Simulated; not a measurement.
# The stack of 1T-PtSe2 under 1T-CaCl2, shifted by a third of the diagonal between two gates, part 3 of 3

Aim: screening and gap of the neutral stack of 1T-PtSe2 under 1T-CaCl2, shifted by a third of the diagonal between oppositely charged gates.

Plane-wave DFT, PBE-D3(BJ), built-in PAW (the session's first sound run).

So far, gap along the path (eV): 1.27 in steps 3, 4 and 5.

**6. Gated layer, displacement field 3.62 V/nm**

The input, input.yaml:

```yaml
crystal:
  lattice:
    - [3.8172999592, 0.0, 0.0]
    - [-1.9086499796, 3.3058787385, 0.0]
    - [0.0, 0.0, 47.2268525201]
  atoms:
    - { symbol: Se, position: [0.6666666667, 0.3333333333, 0.4086658113] }
    - { symbol: Pt, position: [0.0, 0.0, 0.4354439539] }
    - { symbol: Se, position: [0.3333333333, 0.6666666667, 0.462076755] }
    - { symbol: Cl, position: [0.0, 0.0, 0.5262405314] }
    - { symbol: Ca, position: [0.3333333333, 0.6666666667, 0.5586789967] }
    - { symbol: Cl, position: [0.6666666667, 0.3333333333, 0.5913341887] }
  periodic: [true, true, false]
  symmetry: { detect: true }
kpoints:
  mp_grid: { grid: [24, 24, 1] }
  band_path:
    path: [[0, 0, 0], [0.5, 0, 0], [0.33333333, 0.33333333, 0], [0, 0, 0]]
    npoints: 16
hamiltonian:
  xc: pbe
  dispersion: d3bj
scf:
  occupations: { method: fermi_dirac, width: 0.05 }
  convergence: { dr2_threshold: 1.0e-10 }
output:
  forces: true
  eigenvalues: true
  write_potential: true
  write_density: true
  volumetric_format: npy
external_charges:
  - { charge: 0, barrier: 10, axis: 3, height: 32.427, sigma: 0.25 }
  - { charge: -0.025239, axis: 3, height: 33.927, sigma: 0.5 }
  - { charge: 0, barrier: 10, axis: 3, height: 14.8, sigma: 0.25 }
  - { charge: 0.025239, axis: 3, height: 13.3, sigma: 0.5 }
```

Launch:

```bash
> dft run input.yaml --threads 4 --pin off --max-ram 6144MiB --backend cpu --events-out ev --progress --plain --runs-dir out
```

Numbers of over 12 decimals in the logs are rounded to 6 here.

The log of the run:

```text
[...]
Crystal: 6 atoms, lattice volume = 595.981 Å³
Basis set: ecut = 420 eV, 11641 PW (Γ), exchange–correlation on 54×54×640 points (8 copies of the dense FFT grid, shifted against one another)
Bands: 45, of which v1, the nominal top of the filled ones, is band 37 counted from 1 (36 counted from 0)
Symmetry: 6 space group operations
[...]
k-points: 61 of 576 (time reversal used)
[...]
--- Band table (eV; the first three rows and the last of 61) ---
  k-point 0: bands = [... 33 lower, -7.2016, -6.4673, -6.2709, -6.2709, -3.2749, -3.2749, -1.7232, -1.5745, ... 4 higher]
  k-point 1: bands = [... 33 lower, -7.2871, -6.4524, -6.2701, -6.2430, -3.4049, -3.3035, -1.6567, -1.6099, ... 4 higher]
  k-point 2: bands = [... 33 lower, -7.5027, -6.3988, -6.2734, -6.1949, -3.7268, -3.3790, -1.7053, -1.5195, ... 4 higher]
  k-point 60: bands = [... 33 lower, -8.5819, -8.0644, -7.1410, -7.1004, -4.3556, -4.3356, -1.2791, -1.2568, ... 4 higher]
[key lines of the parts left out:]
SCF converged after 15 iterations
Free energy (F): -27446.727499 eV
Fermi energy:    -5.371658 eV
```

Elapsed: 1.8 min, on 4 threads of Arm Neoverse V1, shared host; peak memory 1.7 GiB; 7.3 min of CPU time.

The electronic bands at the labelled points (eV, zero at the Fermi level of the run, which the smearing sets inside the gap):

```
  point  band 34  band 35  band 36  band 37  band 38  band 39  band 40  band 41
      Γ    -1.83    -1.10    -0.90    -0.90     2.10     2.10     3.65     3.80
halfway    -2.87    -1.35    -1.27    -0.79     0.61     1.74     3.09     4.22
      M    -3.00    -2.73    -2.66    -1.96     1.48     1.91     2.60     3.94
halfway    -3.09    -2.90    -1.88    -1.74     1.21     1.36     3.08     4.63
      K    -3.21    -2.69    -1.77    -1.73     1.02     1.04     4.09     4.11
halfway    -2.95    -1.61    -1.48    -0.71     0.96     1.07     3.40     3.70
      Γ    -1.83    -1.10    -0.90    -0.90     2.10     2.10     3.65     3.80
```

The gap, the smaller of path and mesh, is 1.263 eV.

**7. Gated layer, displacement field -3.62 V/nm**

input.yaml: that of step 6 with these lines changed.

```diff
@@ -28,2 +28,3 @@
   eigenvalues: true
+  dos: { projected: true, e_range: [-3, 3], de: 0.01 }
   write_potential: true
@@ -31,6 +32,7 @@
   volumetric_format: npy
+  elf: true
 external_charges:
   - { charge: 0, barrier: 10, axis: 3, height: 32.427, sigma: 0.25 }
-  - { charge: -0.025239, axis: 3, height: 33.927, sigma: 0.5 }
+  - { charge: 0.025239, axis: 3, height: 33.927, sigma: 0.5 }
   - { charge: 0, barrier: 10, axis: 3, height: 14.8, sigma: 0.25 }
-  - { charge: 0.025239, axis: 3, height: 13.3, sigma: 0.5 }
+  - { charge: -0.025239, axis: 3, height: 13.3, sigma: 0.5 }
```

The log of the run:

```text
[...]
Crystal: 6 atoms, lattice volume = 595.981 Å³
Basis set: ecut = 420 eV, 11641 PW (Γ), exchange–correlation on 54×54×640 points (8 copies of the dense FFT grid, shifted against one another)
Bands: 45, of which v1, the nominal top of the filled ones, is band 37 counted from 1 (36 counted from 0)
Symmetry: 6 space group operations
[...]
k-points: 61 of 576 (time reversal used)
[...]
--- Band table (eV; the first three rows and the last of 61) ---
  k-point 0: bands = [... 33 lower, -6.3929, -5.6886, -5.4693, -5.4693, -2.4750, -2.4750, -1.9347, -1.8791, ... 4 higher]
  k-point 1: bands = [... 33 lower, -6.4819, -5.6579, -5.4685, -5.4529, -2.6053, -2.5034, -1.9144, -1.8994, ... 4 higher]
  k-point 2: bands = [... 33 lower, -6.7018, -5.5729, -5.4719, -5.4295, -2.9273, -2.5784, -2.0096, -1.8423, ... 4 higher]
  k-point 60: bands = [... 33 lower, -7.7859, -7.3011, -6.3323, -6.3102, -3.5493, -3.5416, -1.5814, -1.5663, ... 4 higher]
[key lines of the parts left out:]
SCF converged after 14 iterations
Free energy (F): -27446.724686 eV
Fermi energy:    -4.576420 eV
```

Wall time 1.9 min (4 threads); peak memory 1.9 GiB.

The gap, the smaller of path and mesh, is 1.272 eV.

**8. Gated layer, displacement field 5.43 V/nm**

input.yaml: that of step 7 with these lines changed.

```diff
@@ -35,4 +35,4 @@
   - { charge: 0, barrier: 10, axis: 3, height: 32.427, sigma: 0.25 }
-  - { charge: 0.025239, axis: 3, height: 33.927, sigma: 0.5 }
+  - { charge: -0.037859, axis: 3, height: 33.927, sigma: 0.5 }
   - { charge: 0, barrier: 10, axis: 3, height: 14.8, sigma: 0.25 }
-  - { charge: -0.025239, axis: 3, height: 13.3, sigma: 0.5 }
+  - { charge: 0.037859, axis: 3, height: 13.3, sigma: 0.5 }
```

The log of the run:

```text
[...]
Crystal: 6 atoms, lattice volume = 595.981 Å³
Basis set: ecut = 420 eV, 11641 PW (Γ), exchange–correlation on 54×54×640 points (8 copies of the dense FFT grid, shifted against one another)
Bands: 45, of which v1, the nominal top of the filled ones, is band 37 counted from 1 (36 counted from 0)
Symmetry: 6 space group operations
[...]
k-points: 61 of 576 (time reversal used)
[...]
--- Band table (eV; the first three rows and the last of 61) ---
  k-point 0: bands = [... 33 lower, -7.4167, -6.6682, -6.4825, -6.4825, -3.4861, -3.4861, -1.9910, -1.5068, ... 4 higher]
  k-point 1: bands = [... 33 lower, -7.5004, -6.6609, -6.4816, -6.4490, -3.6161, -3.5147, -1.9273, -1.5450, ... 4 higher]
  k-point 2: bands = [... 33 lower, -7.7133, -6.6191, -6.4849, -6.3920, -3.9381, -3.5902, -1.7555, -1.6383, ... 4 higher]
  k-point 60: bands = [... 33 lower, -8.6382, -8.2552, -7.3596, -7.3027, -4.5704, -4.5436, -1.2166, -1.1869, ... 4 higher]
[key lines of the parts left out:]
SCF converged after 15 iterations
Free energy (F): -27446.663046 eV
Fermi energy:    -5.579977 eV
```

Elapsed: 1.9 min, on 4 threads; peak memory 1.9 GiB.

Running mean over a fixed 2.5 Å (it still follows the layers) of the planar mean; beyond a gate it holds the 10 eV model barrier. The electron's electrostatic potential energy less the Fermi level by z:

```
z (Å)  electron's electrostatic potential energy less the Fermi level (eV)
    4                                                                 12.4
    5                                                                 12.4
    6                                                                 12.4
    7                                                                 12.4
    8                                                                 12.4
    9                                                                 12.4
   10                                                                 12.4
   11                                                                 12.4
   12                                                                 12.4
   13                                                                 12.5
   14                                                                 11.0
   15                                                                 7.49
   16                                                                 4.33
   17                                                                 4.05
   18                                                                 2.13
   19                                                                -2.26
   20                                                                -7.62
   21                                                                -7.89
   22                                                                -3.00
   23                                                                 1.58
   24                                                                0.656
   25                                                                -2.95
   26                                                                -5.49
   27                                                                -5.37
   28                                                                -1.26
   29                                                                 2.89
   30                                                                 6.42
   31                                                                 7.35
   32                                                                 11.1
   33                                                                 15.5
   34                                                                 18.6
   35                                                                 18.8
   36                                                                 18.8
   37                                                                 18.8
   38                                                                 18.8
   39                                                                 18.8
   40                                                                 18.8
   41                                                                 18.8
   42                                                                 18.8
   43                                                                 18.8
```

The gap, the smaller of path and mesh, is 1.258 eV.

**9. The series together**

This step: plane-wave DFT, PBE-D3(BJ), built-in PAW; response to a displacement field between two gates.

The potential behind each gate is read from every run and counted from the uncharged case.

This step gave:

```yaml
electrostatic_distance_between_the_gates: 11.98 Å
geometric_distance_between_the_gates: 20.63 Å
```

Electron's potential behind the upper gate less behind the lower, less the value without field. Step of the electron's potential energy between the gates against displacement field D/eps0:

```
displacement field D/eps0 (V/nm)  step of the electron's potential energy between the gates (eV)
                           -3.62                                                           -4.34
                           -1.81                                                           -2.17
                            0.00                                                               0
                            1.81                                                            2.17
                            3.62                                                            4.34
                            5.43                                                            6.50
```

The smaller of the gaps on the path and on the k-mesh, counted as 0 under 0.03 eV. The gap by displacement field D/eps0:

```
displacement field D/eps0 (V/nm)  gap (eV)
                           -3.62      1.27
                           -1.81      1.27
                            0.00      1.27
                            1.81      1.27
                            3.62      1.26
                            5.43      1.26
```

By hand: 5.43 V/nm over the 20.63 Å between the sheets would give 11.20 V in vacuum; the run has 6.50 V, as over 11.97 Å.

**10. A changed input**

This step: plane-wave DFT, PBE-D3(BJ), built-in PAW, but for the change named below.

A run with a changed input: it repeats the earlier run at 1.81 V/nm with scf.algorithm to density_mixing and hamiltonian.xc from pbe to pbesol.

input.yaml, the sections that differ from step 8:

```yaml
hamiltonian:
  xc: pbesol
  dispersion: d3bj
scf:
  occupations: { method: fermi_dirac, width: 0.05 }
  convergence: { dr2_threshold: 1.0e-10 }
  algorithm: density_mixing
output:
  forces: true
  eigenvalues: true
  write_potential: true
  write_density: true
  volumetric_format: npy
external_charges:
  - { charge: 0, barrier: 10, axis: 3, height: 32.427, sigma: 0.25 }
  - { charge: -0.01262, axis: 3, height: 33.927, sigma: 0.5 }
  - { charge: 0, barrier: 10, axis: 3, height: 14.8, sigma: 0.25 }
  - { charge: 0.01262, axis: 3, height: 13.3, sigma: 0.5 }
# crystal, kpoints: as in step 8
```

The log of the run:

```text
[...]
Crystal: 6 atoms, lattice volume = 595.981 Å³
Basis set: ecut = 420 eV, 11641 PW (Γ), exchange–correlation on 54×54×640 points (8 copies of the dense FFT grid, shifted against one another)
Bands: 45, of which v1, the nominal top of the filled ones, is band 37 counted from 1 (36 counted from 0)
Symmetry: 6 space group operations
[...]
k-points: 61 of 576 (time reversal used)
[...]
SCF iter   1: F=—  HF=-27158.158203 eV  |F-HF|=—  |Δ(HF+E_count)|=         —  Δρ=2.91e-2  dr2=5.92e0  ethr=3.10e-3  ⟨swp⟩=22.4  Hψ=25253  notcnv=0  defer=6
[...]
SCF iter  15: F=-27157.013744 eV  HF=-27157.013744 eV  |F-HF|=0.00e0  |Δ(HF+E_count)|=    0.00e0  Δρ=4.89e-8  dr2=9.36e-11  ethr=1.00e-12  ⟨swp⟩=26.2  Hψ=21919  notcnv=0
SCF 1 converged in 15 iterations: F = -27157.013744 eV  dr2 = 9.36e-11
[...]
SCF converged after 15 iterations
Free energy (F): -27157.013744 eV
[...]
Internal energy: -27157.013743 eV  (E = F + TS)
E sigma→0 (E₀):  -27157.013743 eV
Entropy (-TS):   -0.000001 eV (-0.000 meV/atom)
Fermi energy:    -5.221108 eV
[...]
--- Forces (eV/Å), atoms and charges each counted from 1 ---
  atom   1  Se     0.00000000     0.00000000     0.43109676
  atom   2  Pt    -0.00000000     0.00000000     0.00307173
  atom   3  Se     0.00000000    -0.00000000    -0.34265310
  atom   4  Cl    -0.00000000    -0.00000000     0.06519903
  atom   5  Ca     0.00000000     0.00000000     0.08583870
  atom   6  Cl     0.00000000     0.00000000    -0.24196026
  external charge   1     0.00000000     0.00000000     0.00006117
  external charge   2     0.00000000     0.00000000    -0.00114186
  external charge   3     0.00000000     0.00000000    -0.00065386
  external charge   4     0.00000000     0.00000000     0.00114179
  max |Σ_I F_I| component, the external charges' with the atoms': 1.01e-7 eV/Å
--- Band table (eV; the first three rows and the last of 61) ---
  k-point 0: bands = [... 33 lower, -7.0341, -6.3169, -6.1037, -6.1037, -3.1129, -3.1129, -1.7373, -1.6961, ... 4 higher]
  k-point 1: bands = [... 33 lower, -7.1228, -6.2946, -6.1027, -6.0799, -3.2476, -3.1420, -1.7359, -1.6729, ... 4 higher]
  k-point 2: bands = [... 33 lower, -7.3437, -6.2267, -6.1057, -6.0400, -3.5783, -3.2189, -1.8374, -1.6191, ... 4 higher]
  k-point 60: bands = [... 33 lower, -8.4156, -7.9301, -6.9641, -6.9375, -4.2094, -4.1971, -1.4091, -1.3997, ... 4 higher]
```

The job ended after 1.8 min (4 threads; peak memory 1.7 GiB).

This step gave:

* gap along the path: 1.230 eV
* smallest direct gap along the path: 1.291 eV
* gap, the smaller of path and mesh: 1.230 eV
* potential beyond the upper barrier and gate, less the barrier, from the Fermi level: 6.282 eV

Electronic bands along the path, in eV, zero at the Fermi level of the run, which the smearing sets inside the gap:

```
  point  band 34  band 35  band 36  band 37  band 38  band 39  band 40  band 41
      Γ    -1.81    -1.10    -0.88    -0.88     2.11     2.11     3.48     3.53
halfway    -2.87    -1.33    -1.26    -0.78     0.60     1.74     2.79     3.94
      M    -2.99    -2.73    -2.65    -1.95     1.48     1.92     2.28     3.89
halfway    -3.07    -2.90    -1.86    -1.73     1.20     1.36     2.77     4.42
      K    -3.19    -2.71    -1.74    -1.72     1.01     1.02     3.81     3.82
halfway    -2.94    -1.60    -1.46    -0.69     0.96     1.06     3.10     3.41
      Γ    -1.81    -1.10    -0.88    -0.88     2.11     2.11     3.48     3.53
```

Force by atom:

```
atom  x (eV/Å)  y (eV/Å)  z (eV/Å)   size
 Se1     0.000     0.000     0.431  0.431
 Pt2     0.000     0.000     0.003  0.003
 Se3     0.000     0.000    -0.343  0.343
 Cl4     0.000     0.000     0.065  0.065
 Ca5     0.000     0.000     0.086  0.086
 Cl6     0.000     0.000    -0.242  0.242
```

```
                                                                                quantity  this run  earlier run  difference
                                                                 gap along the path (eV)     1.230        1.268      -0.038
                                                 smallest direct gap along the path (eV)     1.291        1.327      -0.037
potential beyond the upper barrier and gate, less the barrier, from the Fermi level (eV)     6.282        6.224       0.058
```

What moves beyond 0.01 in its unit (for the dipole 0.5 % and 5e-5 e·Å): potential beyond the upper barrier and gate, less the barrier, from the Fermi level (+0.0585 eV), gap along the path (-0.0377 eV) and smallest direct gap along the path (-0.0365 eV).

**11. Varying the input**

This step: plane-wave DFT, PBE-D3(BJ), built-in PAW.

An input spoilt on purpose, to show how the run answers: it repeats the earlier run at 1.81 V/nm with kpoints.mp_grid.grid from [24, 24, 1] to [0, 24, 1], and scf.max_iter set to 60.

input.yaml: that of step 10 with these lines changed.

```diff
@@ -15,3 +15,3 @@
 kpoints:
-  mp_grid: { grid: [24, 24, 1] }
+  mp_grid: { grid: [0, 24, 1] }
   band_path:
@@ -20,3 +20,3 @@
 hamiltonian:
-  xc: pbesol
+  xc: pbe
   dispersion: d3bj
@@ -25,3 +25,3 @@
   convergence: { dr2_threshold: 1.0e-10 }
-  algorithm: density_mixing
+  max_iter: 60
 output:
```

The log of the run:

```text
Error: invalid value for `kpoints.mp_grid.grid`: each dimension must be in 1..=255
```

The job ended after 0.05 s (4 threads; peak memory 0.09 GiB).

The input was rejected at the start.

The program's message: “Error: invalid value for `kpoints.mp_grid.grid`: each dimension must be in 1..=255”

The fault put into the input: a zero in the mesh.

**12. Summary of results**

```yaml
gap_with_uncharged_gates: 1.27 eV
electrostatic_distance_between_the_gates: 12.0 Å
geometric_distance_between_the_gates: 20.6 Å
gap_at_5p43_v_nm: 1.26 eV
```

What this shows: The gap goes from 1.27 to 1.26 eV at 5.4 V/nm. The layers screen the field: the voltage is that of a vacuum gap 8.6 Å narrower than the real distance. The gates are charged sheets behind model barriers, not atoms. Gaps are the smaller of those on the path and on the mesh; band edges between these points would make them smaller still. Spin-orbit coupling is left out, which matters for the bands of elements this heavy.

[Logs are printed without paths, hosts, clocks, repeated set-up lines and the standing remarks that a program may print on its own settings, such as how far it seeks lower states.]

[Hosts, paths, dates, database ids (printed as entryN), source tags and the programs' standing remarks are cut or masked in the printed files.]

[Maps of the electrostatic potential energy from the program leave out the sawtooth potential of an applied field or a dipole correction, so their vacuum need not be flat; planar profiles and work functions include it.]
